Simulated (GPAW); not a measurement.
An input for GPAW 26.7.0 (K3LiCl4 (ordered alloy, started on the rocksalt lattice) (Pm-3m)):

The structure was built from a prototype and need not be the compound's stable phase.

```python
import json
import numpy as np
from gpaw.mpi import world
from gpaw import GPAW

calc = GPAW('gs.gpw').fixed_density(kpts={'size': (4, 4, 4), 'gamma': True},
    nbands=295,
    convergence={'bands': 253},
    txt='nscf.txt')
calc.write('full.gpw', mode='all')
res = {}
kpts = calc.get_ibz_k_points()
res['kpts'] = kpts
res['eigenvalues'] = [calc.get_eigenvalues(kpt=k) for k in range(len(kpts))]
res['n_electrons'] = calc.get_number_of_electrons()

if world.rank == 0:
    with open('result.json', 'w') as f:
        json.dump(res, f, default=lambda x: x.tolist())
```

```sh
mpirun -n 4 gpaw python run.py
```

The stored states that it reads are on a 4×4×4 mesh. Symmetry: Pm-3m, No. 221, cubic system. The conventional cell has a = 6.182 Å, b = 6.182 Å, c = 6.182 Å, α = 90.00°, β = 90.00°, γ = 90.00°. Nearest to Li lie 6 Cl at 3.09 Å. Nearest to Cl lie 6 K at 3.09 Å. K has 6 Cl at 3.09 Å nearest. Cl has 4 K at 3.09 Å and 2 Li at 3.09 Å nearest. Farther neighbours and most contacts between anions are not listed.

How long will it take on 4 MPI ranks of Arm Neoverse V1, shared host, and how much memory?

It took 4.1 min; on shared hardware allow 2 min to 8.1 min. Peak host memory was 1.4 GiB.

[Paths, hosts, dates, memory and timing lines, banners, echoed tables and standing remarks are left out of the program output.]

[Logs are printed without paths, hosts, clocks, repeated set-up lines and the standing remarks that a program may print on its own settings, such as how far it seeks lower states.]

[Runs of the session that timed out or met a known fault of the program may be left out.]

[Hosts, paths, dates, database ids (printed as entryN), source tags and the programs' standing remarks are cut or masked in the printed files.]
